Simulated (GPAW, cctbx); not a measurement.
## Mn3ZnN: deformation density and structure factors from DFT

Aim: compute the bonding part of the density of Mn3ZnN, find which reflections carry it, and see how it biases an ordinary refinement.

The structure was built from the perovskite structure type, with a starting volume within about 10 % of a database entry's, and then relaxed; it need not be the stable form. All numbers below are calculated.

## 1. Relax the structure

The density hangs on the geometry, so cell and atoms are relaxed first, with the symmetry held. The cutoff is set higher than for the density because stress converges slowly with plane waves.

Settings: GPAW 26.7.0, PBE, 900 eV, 5×5×5 k-points, Fermi–Dirac width 0.1 eV, spin-polarised, BFGS to 0.03 eV/Å.

```text
cell
1.0
     3.865985104    0.000000000    0.000000000
     0.000000000    3.865985104    0.000000000
     0.000000000    0.000000000    3.865985104
Zn N Mn
1 1 3
Direct
0.000000000 0.000000000 0.000000000
0.500000000 0.500000000 0.500000000
0.000000000 0.500000000 0.500000000
0.500000000 0.000000000 0.500000000
0.500000000 0.500000000 0.000000000
```

```console
$ OMP_NUM_THREADS=1 mpirun -n 4 gpaw python run.py > gpaw.log
```

```text
BFGS:    0      -39.543386        0.504854
BFGS:    1      -39.554067        0.487688
BFGS:    2      -39.580614        0.525641
BFGS:    3      -39.625545        0.123789
BFGS:    4      -39.628471        0.011919
cell  3.7938 3.7938 3.7938  90.00 90.00 90.00
volume 54.604 A^3, largest force 0.000 eV/A, largest stress 0.17 GPa
```

After 4 steps the volume has changed by -5.5 % and the energy by -0.085 eV; the largest stress left is 0.17 GPa. It took 97 s on 4 cores of Intel(R) Xeon(R) CPU @ 2.60GHz (Ice Lake) (shared host), peak memory 1.1 GiB.

Relaxed structure: Pm-3m (no. 221), a = 3.7938 Å, b = 3.7938 Å, c = 3.7938 Å, α = 90.00°, β = 90.00°, γ = 90.00°.

```csv
atom,mult.,x,y,z
Zn1,1,0,0,0
Mn1,3,0,1/2,1/2
N1,1,1/2,1/2,1/2
```

## 2. The all-electron density

X-rays see the whole electron density, so the PAW density is rebuilt with its core regions. Subtracting spherical free atoms from the same code cancels the cores and leaves the deformation density Δρ, the part due to bonding.

Settings: PBE, 550 eV, 6×6×6 k-points, Fermi–Dirac width 0.1 eV, spin-polarised; primitive cell of 5 atoms.

```console
$ OMP_NUM_THREADS=1 mpirun -n 4 gpaw python run.py > gpaw.log
```

```text
|iter:   1|       0s |  -40.198386 | +0.56 |       | +12.0162|
|iter:   2|       2s |  -39.505540 | -1.37 | -1.06 | +11.8815|
|iter:   3|       3s |  -39.006356 | -1.10 | -1.11 | +10.2126|
...
|iter:  13|      15s |  -39.234064c| -5.89 | -3.44 |  +4.1529|
|iter:  14|      16s |  -39.234031c| -6.01 | -3.87 |  +4.1557|
|iter:  15|      17s |  -39.234039c| -7.43c| -4.14c|  +4.1532|
```

```text
grid (42, 42, 42)  electrons 112.000  moved by bonding 0.623 e
deformation density beyond 0.5 A of the nuclei: max 0.133, min -0.120 e/A^3
atom        x       y       z   Voronoi charge  moment
Zn1    0.0000  0.0000  0.0000      0.269      -0.06
Mn2    0.0000  0.5000  0.5000      0.019       1.41
Mn3    0.5000  0.0000  0.5000      0.019       1.41
Mn4    0.5000  0.5000  0.0000      0.019       1.41
N 5    0.5000  0.5000  0.5000     -0.325      -0.06
mean inner potential of superposed free atoms 25.940 V
total magnetic moment 4.153 muB
```

Deformation density in a plane through the shortest contact of the Mn atom at the origin, in 0.01 e/Å³ (clipped at ±99); x from -1.6 to 3.5 Å, y from 2.4 down to -2.4 Å:

```text
  1   0  -4  -8   .   .  -8  -6  -1   1   1   1   0  -3  -8   .
  1   1  -1  -5  -7  -8  -6  -2   0   1   1   1   1   0  -4  -7
  1   0   1   0  -1  -1   0   0   1   1   1   1   0   1   0  -1
  0   0   0   0   0   0   0   0   0   0   1   0   0   0   0   0
  6   3   0  -2  -1   0  -3  -1   1   5   6   6   3   0  -2  -2
 10   7   1  -4   2   .  -1  -4   6   8   .  10   7   3  -5   2
  .  11   3 -10   .   .   .  -3  10   .   .   .  12   6  -7   .
 10   7   1  -4   2   .  -1  -4   6   8   .  10   7   3  -5   2
  6   3   0  -2  -1   0  -3  -1   1   5   6   6   3   0  -2  -2
  0   0   0   0   0   0   0   0   0   0   1   0   0   0   0   0
  1   0   1   0  -1  -1   0   0   1   1   1   1   0   1   0  -1
  1   1  -1  -5  -7  -8  -6  -2   0   1   1   1   1   0  -4  -7
  1   0  -4  -8   .   .  -8  -6  -1   1   1   1   0  -3  -8   .
```

Atoms in or within 0.15 Å of the plane: Mn (0.0, 0.0), N (1.9, 0.0) Å. Dots mark points within about 0.45 Å of a nucleus; large values next to them are atomic features.

N gains most (-0.33 e) and Zn loses most (+0.27 e); N is the most electronegative element, but the order of the others doesn't follow electronegativity. Such charges fall far short of formal ones, since overlapping free atoms already put density on their neighbours. Along the shortest contact from the Mn atom at the map's origin, Mn–N at 1.90 Å, Δρ is +0.05 e/Å³ at the midpoint and highest, +0.13, 1.36 Å from Mn (points within 0.5 Å of a nucleus left out): little sits at the middle, as in a polar contact, whose build-up shifts to the more electronegative atom. At the midpoints of other shortest contacts it is 0.00 (Zn–Mn, 2.68 Å) and 0.00 (Zn–N, 3.29 Å) e/Å³. Point values carry grid noise of about 0.01 e/Å³. The cell's moment is 4.15 μB; the largest inside an atomic sphere is 1.41 μB. The run needed 15 iterations, 28 s.

## 3. Structure factors

The Fourier components of Δρ, added to those of the free atoms, give the static X-ray structure factors; the Mott–Bethe relation turns them into the Fourier components V of the potential that fast electrons feel.

```text
static structure factors of the conventional cell: F in electrons, V (Mott-Bethe) in volts
   h  k  l      d  |F| table  |F| free   |F| DFT   change   |V| free  |V| DFT  change %
   0  1  0  3.7938     0.323     0.287     0.659    0.372     2.070    1.621    -21.7
   0  1  1  2.6826    10.073    10.064    10.062   -0.002     1.169    1.171      0.1
   1  1  1  2.1904    73.358    72.968    72.614   -0.355    10.081   10.224      1.4
   0  2  0  1.8969    76.447    76.038    76.012   -0.026    10.862   10.870      0.1
   0  2  1  1.6966     1.674     1.605     1.501   -0.105     0.871    0.846     -2.9
   1  2  1  1.5488     7.810     7.737     7.822    0.086     0.858    0.841     -2.0
   0  2  2  1.3413    62.048    61.891    61.857   -0.034     7.567    7.573      0.1
   1  2  2  1.2646     1.986     1.915     1.919    0.003     0.526    0.526      0.1
   0  3  0  1.2646     1.986     1.915     2.039    0.123     0.526    0.542      3.1
   0  3  1  1.1997     6.573     6.525     6.464   -0.062     0.661    0.669      1.1
   1  3  1  1.1439    50.550    50.496    50.521    0.025     5.217    5.215     -0.1
   2  2  2  1.0952    52.997    52.995    52.942   -0.053     5.941    5.946      0.1
   0  3  2  1.0522     1.862     1.806     1.939    0.133     0.354    0.366      3.5
   1  3  2  1.0139     5.725     5.697     5.694   -0.003     0.544    0.544      0.0
```

The largest X-ray change is +0.37 e on 010, 129.6 % of |F|. For electrons V goes as (Z − F)/g², and among components above 0.1 V the largest relative change is this: |V| of 010 moves by -21.7 % (2.07 to 1.62 V) against +129.6 % in |F|. The last three rows still change by up to 0.13 e, so the effect has not died out in this range. The tabulated Hartree–Fock atoms differ from the free DFT atoms by up to 0.41 e, so the choice of reference atom matters too.

## 4. The functional ladder

The same geometry is run with other functionals, to see whether the bonding signal is larger than the spread between approximations. Free atoms are LDA for LDA and PBE otherwise; meta-GGAs and hybrids keep PBE cores. Any other changed setting is in the row's label.

```
 run  ΔF 010 (e)  ΔF 111 (e)  ΔF 030 (e)  q(N) (e)  moved (e)  time
 PBE      +0.372      -0.355      +0.123    -0.325      0.623  28 s
 LDA      +0.372      -0.339      +0.121    -0.318      0.594  28 s
SCAN      +0.380      -0.314      +0.102    -0.395      0.851  58 s
```

At the base's settings ΔF(010) spans +0.372 to +0.380 e, a spread of 2 % of the PBE value; over the three listed reflections the spread is at most 17 %, so sign and size hold across the functionals. The magnetic state differs between the runs (cell moments PBE 4.15, LDA 3.73, SCAN 9.21 μB), and that enters the spread. Times are from shared hosts.

## 5. Refining ordinary atoms against data with bonding

Routine crystallography fits spherical atoms. To see the bias, intensities are simulated from tabulated atoms plus the DFT change ΔF, so that bonding alone can misfit (3574 reflections of the full sphere, merged to the counts below, to 0.4 Å, 0.5 % proportional noise plus counting noise, assumed isotropic U as listed, Δρ smeared by the mean U) and refined with cctbx over different ranges.

| range | data | R1 | GooF | U Zn1 (true 0.0093) | U Mn1 (true 0.0099) | U N1 (true 0.0141) | largest shift (Å) | Δρ max, min (e/Å³) |
| --- | --- | --- | --- | --- | --- | --- | --- | --- |
| all data | 124 | 0.0043 | 1.19 | 0.0093 | 0.0099 | 0.0141 | 0.0000 | 0.29, -0.27 |
| low resolution, d > 0.84 | 21 | 0.0036 | 1.81 | 0.0092 | 0.0098 | 0.0141 | 0.0000 | 0.12, -0.07 |
| high order, d < 0.75 | 98 | 0.0049 | 1.04 | 0.0093 | 0.0099 | 0.0140 | 0.0000 | 0.20, -0.26 |
| occupancies free, d > 0.7 | 32 | 0.0029 | 1.30 | 0.0091 | 0.0099 | 0.0155 | 0.0000 | 0.05, -0.11 |

With all data GooF is 1.19, diluted by the many high-angle data; the misfit shows at low resolution; the top residual peak lies 0.00 Å from N and 1.90 Å from Mn, on the atom. No U is off by more than 3 s.u. at low resolution. Symmetry fixes every coordinate, so the shifts are zero by construction. With Zn1 held at 1 and the scale free, the other occupancies refine to Mn1 1.002(0.002) and N1 1.031(0.008), on sites that are all full: they absorb part of the misfit, and only ratios to the fixed site mean anything.

## 6. Answer

Bonding moves 0.62 e in the primitive cell of Mn3ZnN and changes the structure factors of the conventional cell in the table above by at most 0.37 e (010, 129.6 %), and among reflections above 2 % of the strongest by up to 7.4 % (032). The shortest bond, Mn–N, has Δρ = +0.05 e/Å³ at its midpoint, low for a shared bond; with the charge transfer this is a polar contact. At the base's settings ΔF(010) spans +0.372 to +0.380 e, a spread of 2 % of the PBE value; over the three listed reflections the spread is at most 17 %, so sign and size hold across the functionals. With all data GooF is 1.19, diluted by the many high-angle data. Limits: static density, frozen cores, no spin–orbit coupling; a ferromagnetic start is the only order tried, and the real ground state may be antiferromagnetic or insulating; no Hubbard U on Mn.

[Outputs are excerpts: Python notices, other lines and further rows are left out; steps that failed or that the build refused (PBEsol, TPSS) are not shown.]

[Logs are printed without paths, hosts, clocks, repeated set-up lines and the standing remarks that a program may print on its own settings, such as how far it seeks lower states.]
